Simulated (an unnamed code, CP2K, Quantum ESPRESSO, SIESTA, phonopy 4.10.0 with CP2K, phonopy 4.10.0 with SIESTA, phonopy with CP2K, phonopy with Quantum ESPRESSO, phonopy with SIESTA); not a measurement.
# SnHBr (P3m1): modes at Γ in several programs, part 2 of 2

Wanted: relaxed cell and Γ modes of SnHBr (P3m1), from more than one program.

Quantum ESPRESSO 7.5; DFT PBE, scalar-relativistic, plane waves, PseudoDojo norm-conserving pseudopotentials (first level; the others are named where they enter).

So far, highest optical zone-centre mode (no LO-TO term) (cm⁻¹): step 5 (force constants by phonopy, Quantum ESPRESSO PBE (own cell)) 615.

The structure was built from a prototype and need not be the compound's stable phase.

### 8. From forces to phonons, SIESTA PBE DZP

Level of this step: DFT PBE, numerical atomic orbitals (DZP), PseudoDojo norm-conserving pseudopotentials converted to PSML (phonopy 4.10.0 with SIESTA).

Input file phonons.py:

```python
import numpy as np
import phonopy

ph = phonopy.load('phonopy_disp.yaml', produce_fc=False, is_nac=False)
f = np.load('forces.npy')
ph.forces = f - f.mean(axis=1, keepdims=True)
ph.produce_force_constants()
ph.symmetrize_force_constants()
ph.run_qpoints([[0, 0, 0]])
print('THz', np.round(ph.qpoints.frequencies[0], 3))
ph.set_irreps([0, 0, 0], degeneracy_tolerance=0.05)
ph.show_irreps()
```

Started as:

```console
$ python phonons.py
```

The log of the run:

```text
THz [-0.    -0.     0.     0.789  0.789  1.856 16.48  16.48  19.52 ]

-------------------------------
  Irreducible representations
-------------------------------
q-point: [0. 0. 0.]
Point group: 3m
Point group at q-point: 3m

Original rotation matrices:

     1         2         3         4         5         6
 --------  --------  --------  --------  --------  --------
  1  0  0   0 -1  0  -1  1  0   0 -1  0  -1  1  0   1  0  0
  0  1  0   1 -1  0  -1  0  0  -1  0  0   0  1  0   1 -1  0
  0  0  1   0  0  1   0  0  1   0  0  1   0  0  1   0  0  1

Transformation matrix:

 1.000  0.000  0.000
 0.000  1.000  0.000
 0.000  0.000  1.000

Rotation matrices after transformation matrix:

     E        C3        C3        sgv       sgv       sgv
 --------  --------  --------  --------  --------  --------
  1  0  0   0 -1  0  -1  1  0   0 -1  0  -1  1  0   1  0  0
  0  1  0   1 -1  0  -1  0  0  -1  0  0   0  1  0   1 -1  0
  0  0  1   0  0  1   0  0  1   0  0  1   0  0  1   0  0  1

Character table:

  1 (   0.000): Not found. Try adjusting tolerance value in IRREPS.
    ( 3,   0.0) ( 0,   0.0) ( 0,   0.0) ( 1,   0.0) ( 1,   0.0) ( 1,   0.0)

  4 (   0.789): E
    ( 2,   0.0) ( 1, 180.0) ( 1, 180.0) ( 0,   0.0) ( 0,   0.0) ( 0,   0.0)

  6 (   1.856): A1
    ( 1,   0.0) ( 1,   0.0) ( 1,   0.0) ( 1,   0.0) ( 1,   0.0) ( 1,   0.0)

  7 (  16.480): E
    ( 2,   0.0) ( 1, 180.0) ( 1, 180.0) ( 0,   0.0) ( 0,   0.0) ( 0,   0.0)

  9 (  19.520): A1
    ( 1,   0.0) ( 1,   0.0) ( 1,   0.0) ( 1,   0.0) ( 1,   0.0) ( 1,   0.0)
```

Worked out from the results:

```yaml
highest_optical_zone_centre_mode_no_lo_to_term: 651.1 cm⁻¹
lowest_optical_zone_centre_mode: 26.31 cm⁻¹
```

No LO-TO term; unit eigenvectors of the mass-weighted matrix. The modes at Γ (shares of kinetic energy by element, %):

```csv
mode,frequency (cm⁻¹),Sn %,Br %,H %
1,0.0,59,40,1
2,0.0,59,40,1
3,0.0,59,40,1
4,26.3,40,59,0
5,26.3,40,59,0
6,61.9,40,59,0
7,549.7,0,1,99
8,549.7,0,1,99
9,651.1,0,1,99
```

Displacements in mode 5 (26.3 cm⁻¹), the largest set to 1:
```
Sn1  0.00 -0.68  0.00
Br2  0.00  1.00  0.00
H3   0.00  0.64  0.00
```

Displacements in mode 7 (549.7 cm⁻¹), the largest set to 1:
```
Sn1  0.00  0.00  0.00
Br2  0.00 -0.01  0.00
H3   0.00  1.00  0.00
```

The highest optical mode goes from 615 cm⁻¹ in the first level to 651 cm⁻¹ in the same cell. The imaginary modes of the first level are gone.

### 9. The two compared: Quantum ESPRESSO PBE PseudoDojo 64 (own cell) and SIESTA PBE DZP

Modes are matched by rank at each shared wavevector, so modes of unlike symmetry can be paired where their order differs.

Worked out from the results:

| Property | Result |
| --- | --- |
| root-mean-square difference | 58.85 cm⁻¹ |
| largest difference | 77.81 cm⁻¹ |

Mode numbers are those of the first run; the acoustic modes at Γ are left out. Frequencies side by side, by row:

```csv
q (reciprocal lattice),mode,Quantum ESPRESSO PBE PseudoDojo 64 (own cell) (cm⁻¹),SIESTA PBE DZP (cm⁻¹)
0 0 0,1,-51.5,26.31
0 0 0,2,-51.5,26.31
0 0 0,6,60.9,61.91
0 0 0,7,489.1,549.7
0 0 0,8,489.1,549.7
0 0 0,9,614.8,651.1
```

The largest difference on the solved modes is 77.8 cm⁻¹, 13 % of the first level's highest frequency, between 52i and 26 cm⁻¹ as paired by rank.

### 10. Atoms to rest in the given cell, CP2K PBE DZVP-MOLOPT-SR-GTH

The cell is kept, and the atoms are brought to rest at this level, so that the force constants belong to its own geometry. Gaussian orbitals (DZVP-MOLOPT-SR-GTH) carry the states and a plane-wave grid the density; both limit the forces.

This step: DFT PBE, Gaussian and plane waves, DZVP-MOLOPT-SR-GTH basis, GTH pseudopotentials (CP2K 2026.2).

Input file relax.py:

```python
import os
import numpy as np
from ase.io import read, write
from ase.units import Rydberg
from ase.calculators.cp2k import CP2K
from ase.constraints import FixSymmetry
from ase.optimize import BFGS

INP = '''&FORCE_EVAL
 &DFT
  &XC
   &XC_FUNCTIONAL PBE
   &END
  &END
  &MGRID
   REL_CUTOFF 60
  &END
  &QS
   EPS_DEFAULT 1E-12
  &END
  &KPOINTS
   SCHEME MONKHORST-PACK 9 9 6
   GAMMA_CENTERED T
  &END
  &SCF
   EPS_SCF 2E-8
   SCF_GUESS ATOMIC
   ADDED_MOS 8
   &DIAGONALIZATION
   &END
   &MIXING
    METHOD BROYDEN_MIXING
    ALPHA 0.2
    NBUFFER 10
   &END
   &SMEAR
    METHOD FERMI_DIRAC
    ELECTRONIC_TEMPERATURE 300
   &END
  &END
 &END
&END'''

def calculator(label):
    return CP2K(command='mpirun -n 4 cp2k.psmp -s', label=label, xc=None, basis_set='DZVP-MOLOPT-SR-GTH', basis_set_file='BASIS_MOLOPT',
                potential_file='GTH_POTENTIALS', pseudo_potential='GTH-PBE', cutoff=800 * Rydberg, max_scf=200,
                stress_tensor=False, print_level='MEDIUM', inp=INP)

atoms = read('POSCAR')
atoms.set_constraint(FixSymmetry(atoms, symprec=1e-3))
atoms.calc = calculator('relax')
opt = BFGS(atoms, trajectory='relax.traj')
if not opt.run(fmax=0.002, steps=80):
    raise RuntimeError('relaxation not converged')
print('cell', atoms.cell.cellpar().round(4), 'volume per atom', round(atoms.get_volume() / len(atoms), 4))
```

Input file POSCAR:

```
Sn Br H 
 1.0000000000000000
     3.9203471614011360    0.0000000000000000    0.0000000000000000
    -1.9601735807005682    3.3951202334275976    0.0000000000000000
     0.0000000000000000    0.0000000000000000    4.6930500999999998
 Sn  Br  H  
   1   1   1
Direct
  0.0000000000000000  0.0000000000000000 -0.1402278000000000
  0.3333333333333332  0.6666666666666665  0.3195887000000000
  0.6666666666666665  0.3333333333333333  0.8206392000000000
```

Started as:

```console
$ python relax.py
```

The log of the run:

```text
[clock times left out]
Step          Energy          fmax
BFGS:    0     -476.080400        0.141968
BFGS:    1     -476.080829        0.139040
BFGS:    2     -476.091134        0.026153
[...]
BFGS:    7     -476.091588        0.008967
BFGS:    8     -476.091611        0.001445
cell [  3.9203   3.9203   4.6931  90.      90.     120.    ] volume per atom 20.8216
```

The steps of the relaxation:

```csv
step,energy less that of the first step (eV),largest force (eV/Å)
1,0.0000,0.1420
2,-0.0004,0.1390
3,-0.0107,0.0262
4,-0.0109,0.0280
5,-0.0110,0.0267
6,-0.0110,0.0253
7,-0.0111,0.0185
8,-0.0112,0.0090
9,-0.0112,0.0014
```

The atoms that moved most (Å):

```csv
atom,dx,dy,dz,length
Sn1,0.000,0.000,-0.126,0.126
Br2,0.000,0.000,0.066,0.066
H3,0.000,0.000,0.060,0.060
```

The relaxed structure:

```xyz
3
Lattice="3.9203 0.0000 0.0000 -1.9602 3.3951 0.0000 0.0000 0.0000 4.6931" Properties=species:S:1:pos:R:3 pbc="T T T"
Sn    0.0000    0.0000   -0.7843
Br    0.0000    2.2634    1.5654
H     1.9602    1.1317    3.9116
```

The free energy falls by 3.7 meV an atom, and the optimiser's largest gradient ends at 0.001 eV/Å.

### 11. Displaced cells, CP2K PBE DZVP-MOLOPT-SR-GTH

Input file forces.py:

```python
import os
import numpy as np
from ase.io import read, write
from ase.units import Rydberg
from ase.calculators.cp2k import CP2K
from glob import glob

INP = '''&FORCE_EVAL
 &DFT
  &XC
   &XC_FUNCTIONAL PBE
   &END
  &END
  &MGRID
   REL_CUTOFF 60
  &END
  &QS
   EPS_DEFAULT 1E-12
  &END
  &KPOINTS
   SCHEME MONKHORST-PACK 9 9 6
   GAMMA_CENTERED T
  &END
  &SCF
   EPS_SCF 2E-8
   SCF_GUESS ATOMIC
   ADDED_MOS 8
   &DIAGONALIZATION
   &END
   &MIXING
    METHOD BROYDEN_MIXING
    ALPHA 0.2
    NBUFFER 10
   &END
   &SMEAR
    METHOD FERMI_DIRAC
    ELECTRONIC_TEMPERATURE 300
   &END
  &END
 &END
&END'''

def calculator(label):
    return CP2K(command='mpirun -n 4 cp2k.psmp -s', label=label, xc=None, basis_set='DZVP-MOLOPT-SR-GTH', basis_set_file='BASIS_MOLOPT',
                potential_file='GTH_POTENTIALS', pseudo_potential='GTH-PBE', cutoff=800 * Rydberg, max_scf=200,
                stress_tensor=False, print_level='MEDIUM', inp=INP)

forces = []
for name in sorted(glob('POSCAR-*')):
    atoms = read(name, format='vasp')
    atoms.calc = calculator(name.replace('POSCAR', 'disp'))
    forces.append(atoms.get_forces())
    print(name, 'energy', round(atoms.get_potential_energy(), 6), 'eV  largest force', round(float(abs(forces[-1]).max()), 5), 'eV/A', flush=True)
    atoms.calc.close()
np.save('forces.npy', np.array(forces))
```

Input file POSCAR:

```
Sn Br H 
 1.0000000000000000
     3.9203471614011360    0.0000000000000000    0.0000000000000000
    -1.9601735807005682    3.3951202334275976    0.0000000000000000
     0.0000000000000000    0.0000000000000000    4.6930500999999998
 Sn  Br  H  
   1   1   1
Direct
  0.0000000000000000  0.0000000000000000 -0.1671230000000000
  0.3333333333333332  0.6666666666666665  0.3335666000000000
  0.6666666666666665  0.3333333333333333  0.8334864000000000
```

Input file displace.py:

```python
import phonopy
from phonopy.interface.calculator import read_crystal_structure, write_supercells_with_displacements

cell, info = read_crystal_structure('POSCAR', interface_mode='vasp')
ph = phonopy.Phonopy(cell, supercell_matrix=[1, 1, 1], primitive_matrix='P')
ph.generate_displacements(distance=0.03)
write_supercells_with_displacements('vasp', ph.supercell, ph.supercells_with_displacements)
ph.save('phonopy_disp.yaml')
print(len(ph.supercells_with_displacements), 'displaced supercells of', len(ph.supercell), 'atoms')
```

Started as:

```console
$ python displace.py
$ python forces.py
```

The log of the run:

```text
POSCAR-001 energy -476.091581 eV  largest force 0.01025 eV/A
POSCAR-002 energy -476.091514 eV  largest force 0.01326 eV/A
POSCAR-003 energy -476.091084 eV  largest force 0.03242 eV/A
POSCAR-004 energy -476.091114 eV  largest force 0.03204 eV/A
POSCAR-005 energy -476.090964 eV  largest force 0.04308 eV/A
POSCAR-006 energy -476.091003 eV  largest force 0.04135 eV/A
```

Numbers from this step:

```
net force left over, by displaced cell : 6.00e-5, 9.00e-5, 9.00e-5, 1.80e-4, 6.00e-5, 6.00e-5 eV/Å
```

The largest force components lie between 0.010 and 0.043 eV/Å.

### 12. Force constants by phonopy, CP2K PBE DZVP-MOLOPT-SR-GTH

phonons.py is that of step 8.

Started as:

```console
$ python phonons.py
```

The log of the run:

```text
THz [-1.5   -1.5   -0.     0.     0.     1.401 13.748 13.748 21.165]

-------------------------------
  Irreducible representations
-------------------------------
q-point: [0. 0. 0.]
Point group: 3m
Point group at q-point: 3m

Original rotation matrices:

     1         2         3         4         5         6
 --------  --------  --------  --------  --------  --------
  1  0  0   0 -1  0  -1  1  0   0 -1  0  -1  1  0   1  0  0
  0  1  0   1 -1  0  -1  0  0  -1  0  0   0  1  0   1 -1  0
  0  0  1   0  0  1   0  0  1   0  0  1   0  0  1   0  0  1

Transformation matrix:

 1.000  0.000  0.000
 0.000  1.000  0.000
 0.000  0.000  1.000

Rotation matrices after transformation matrix:

     E        C3        C3        sgv       sgv       sgv
 --------  --------  --------  --------  --------  --------
  1  0  0   0 -1  0  -1  1  0   0 -1  0  -1  1  0   1  0  0
  0  1  0   1 -1  0  -1  0  0  -1  0  0   0  1  0   1 -1  0
  0  0  1   0  0  1   0  0  1   0  0  1   0  0  1   0  0  1

Character table:

  1 (  -1.500): E
    ( 2,   0.0) ( 1, 180.0) ( 1, 180.0) ( 0,   0.0) ( 0,   0.0) ( 0,   0.0)

  3 (  -0.000): Not found. Try adjusting tolerance value in IRREPS.
    ( 3,   0.0) ( 0,   0.0) ( 0,   0.0) ( 1,   0.0) ( 1,   0.0) ( 1,   0.0)

  6 (   1.401): A1
    ( 1,   0.0) ( 1,   0.0) ( 1,   0.0) ( 1,   0.0) ( 1,   0.0) ( 1,   0.0)

  7 (  13.748): E
    ( 2,   0.0) ( 1, 180.0) ( 1, 180.0) ( 0,   0.0) ( 0,   0.0) ( 0,   0.0)

  9 (  21.165): A1
    ( 1,   0.0) ( 1,   0.0) ( 1,   0.0) ( 1,   0.0) ( 1,   0.0) ( 1,   0.0)
```

Numbers from this step:

```
highest optical zone-centre mode (no LO-TO term) : 706.0 cm⁻¹
lowest optical zone-centre mode                  : -50.05 cm⁻¹
```

No LO-TO term; unit eigenvectors of the mass-weighted matrix. The modes at Γ (shares of kinetic energy by element, %) (negative means imaginary):

```csv
mode,frequency (cm⁻¹),Sn %,Br %,H %
1,-50.0,40,58,2
2,-50.0,40,58,2
3,0.0,59,40,1
4,0.0,59,40,1
5,0.0,59,40,1
6,46.7,40,59,0
7,458.6,0,2,98
8,458.6,0,2,98
9,706.0,0,1,99
```

The highest optical mode goes from 615 cm⁻¹ in the first level to 706 cm⁻¹ in the same cell.

### 13. The two compared: Quantum ESPRESSO PBE PseudoDojo 64 (own cell) and CP2K PBE DZVP-MOLOPT-SR-GTH 800

Modes are paired by rank here, not by symmetry.

Worked out from the results:

```
root-mean-square difference : 41.58 cm⁻¹
largest difference          : 91.15 cm⁻¹
```

Mode numbers are those of the first run; the acoustic modes at Γ are left out. Frequencies side by side, by row:

```csv
q (reciprocal lattice),mode,Quantum ESPRESSO PBE PseudoDojo 64 (own cell) (cm⁻¹),CP2K PBE DZVP-MOLOPT-SR-GTH 800 (cm⁻¹)
0 0 0,1,-51.5,-50.05
0 0 0,2,-51.5,-50.05
0 0 0,6,60.9,46.73
0 0 0,7,489.1,458.6
0 0 0,8,489.1,458.6
0 0 0,9,614.8,706
```

The largest difference on the solved modes is 91.2 cm⁻¹, 15 % of the first level's highest frequency, between 615 and 706 cm⁻¹ as paired by rank.

### 14. All levels side by side

Results are set side by side.

Optical modes at the zone centre, no LO-TO term. Levels:

```csv
level,volume (Å³/atom),highest (cm⁻¹),median (cm⁻¹),lowest optical (cm⁻¹),imaginary modes
Quantum ESPRESSO PBE PseudoDojo 64 (own cell),20.82,614.8,275,-51.5,2
SIESTA PBE DZP,20.82,651.1,305.8,26.3,0
CP2K PBE DZVP-MOLOPT-SR-GTH 800,20.82,706,252.7,-50,2
```

The highest mode spans 614.8 to 706.0 cm⁻¹ over the rows.

### 15. Results

```yaml
space_group_after_relaxation: P3m1
highest_and_lowest_optical_mode_quantum_espresso_pbe_pseudodojo_64_own_cell: 615 and -52 cm⁻¹
highest_and_lowest_optical_mode_siesta_pbe_dzp: 651 and 26 cm⁻¹
highest_and_lowest_optical_mode_cp2k_pbe_dzvp_molopt_sr_gth_800: 706 and -50 cm⁻¹
highest_optical_zone_centre_mode_no_lo_to_term_first_level: 614.8 cm⁻¹
```

In words: With Quantum ESPRESSO PBE the optical modes of SnHBr at the zone centre run from 52i to 615 cm⁻¹, so the structure is a saddle point at this level. Without the LO-TO term the highest polar mode is the transverse one. In the first level's cell, CP2K PBE DZVP-MOLOPT-SR-GTH 800 misses Quantum ESPRESSO PBE PseudoDojo 64 by 6.8 %, and SIESTA PBE DZP, the farthest, misses it by 9.6 % of its highest frequency (root mean square). SIESTA PBE DZP and CP2K PBE DZVP-MOLOPT-SR-GTH 800 stand 12 % apart by the same measure. Imaginary modes count as negative numbers here; near zero a small change of the force constants moves a frequency far, so these shares overstate differences in soft modes and another measure could rank the levels otherwise. Where modes are paired by rank, a crossing of modes can hide larger changes than these shares show. Only Quantum ESPRESSO PBE PseudoDojo 64 (own cell) and CP2K PBE DZVP-MOLOPT-SR-GTH 800 have imaginary modes at the zone centre. No LO-TO term was added to the displaced-cell results, so polar modes near Γ lack their splitting. These are harmonic frequencies at zero temperature: anharmonic shifts and linewidths and thermal expansion are left out. The structure is a hypothetical one, built on a prototype.

[Host names and launcher messages were left out of these logs when they were recorded.]

[Logs are printed without paths, hosts, clocks, repeated set-up lines and the standing remarks that a program may print on its own settings, such as how far it seeks lower states.]

[Hosts, paths, dates, database ids (printed as entryN), source tags and the programs' standing remarks are cut or masked in the printed files.]
